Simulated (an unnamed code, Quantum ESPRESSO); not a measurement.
# PbTe (001), rock salt: a film clamped to its substrate

A thin film takes the in-plane lattice of its substrate and is free along the normal. How do the free axis and the stress follow the misfit? The strained cell has c along the film normal; unstrained it is a = 4.5563 Å, b = 4.5563 Å, c = 6.4435 Å, α = 90.00°, β = 90.00°, γ = 90.00°, with 4 atoms. The symmetry of the cell is held, so distortions that would lower it, which this phase may prefer, aren't tested.

Calculated with the unnamed code, PBEsol, PAW files of the set soft_1, cutoff 600 eV, Fermi–Dirac smearing 0.02 eV, k-mesh 6×6×5, no spin polarisation, no spin-orbit coupling.

Relaxed positions at 0 %:

```
atom       x       y       z
  Pb  0.0000  0.0000  0.0000
  Pb  0.5000  0.5000  0.5000
  Te  0.0000  0.0000  0.5000
  Te  0.5000  0.5000  0.0000
```

```csv
ε∥ (%),a (Å),c (Å),ε⊥ (%),"σ (GPa, tension positive)"
−3,4.4196,6.4596,0.249,−4.74
−1,4.5107,6.4504,0.107,−1.36
0,4.5563,6.4451,0.024,0.02
1,4.6018,6.4394,−0.065,1.21
2,4.6474,6.4327,−0.167,2.25
3,4.6929,6.4263,−0.267,3.15
```

**Question.** A film of this kind shows the reflection with d = c/6 at 2θ = 91.452° (Cu Kα1, λ = 1.5406 Å). What are its in-plane strain and stress?

Least squares with y = y0 + y1 ε + y2 ε² (ε in %) gives ε⊥ = 0.024 + (−0.0863) ε + (−0.0037) ε² and σ = 0.01 + (1.310) ε + (−0.090) ε² GPa. The linear terms put the ratio of free to applied strain at −0.086 and the biaxial modulus at 131 GPa.

Bragg's law gives c = 6λ/(2 sin θ) = 6.4549 Å, so ε⊥ = 0.177 %. Solving the quadratic for the root near zero gives ε∥ = −1.94 % and σ = −2.87 GPa. The run was made at −2 % and its stress is −2.94 GPa.

For a cubic crystal strained in (001), ε⊥/ε∥ = −R with R = 2C12/C11, the modulus is C11 + C12 − 2C12²/C11 = C11(1 + R/2 − R²/2), so C11 = 126 GPa and C12 = 5 GPa.

The negative ε² term means that the crystal stiffens in compression and softens in tension.

The same fit over all rows at other levels or in other programs gives the strain ratio = −0.086 with PBEsol (Quantum ESPRESSO, GBRV).

Measured cost of this study's runs, whether or not they are used above (PBEsol, TePb), on shared hosts:

| program | run | atoms | k-mesh | cutoff | hardware | runs | wall time |
| --- | --- | --- | --- | --- | --- | --- | --- |
| unnamed code | cell relaxation | 2 | 8×8×8 | 600 eV | 8 threads of Arm Neoverse N1 | 1 | 5.7 s |
| unnamed code | cell relaxation and bands | 4 | 6×6×5 | 600 eV | 8 threads of Arm Neoverse N1 | 7 | 18 to 26 s each |

[Logs are printed without paths, hosts, clocks, repeated set-up lines and the standing remarks that a program may print on its own settings, such as how far it seeks lower states.]

[This study's Quantum ESPRESSO runs used version 7.5.]
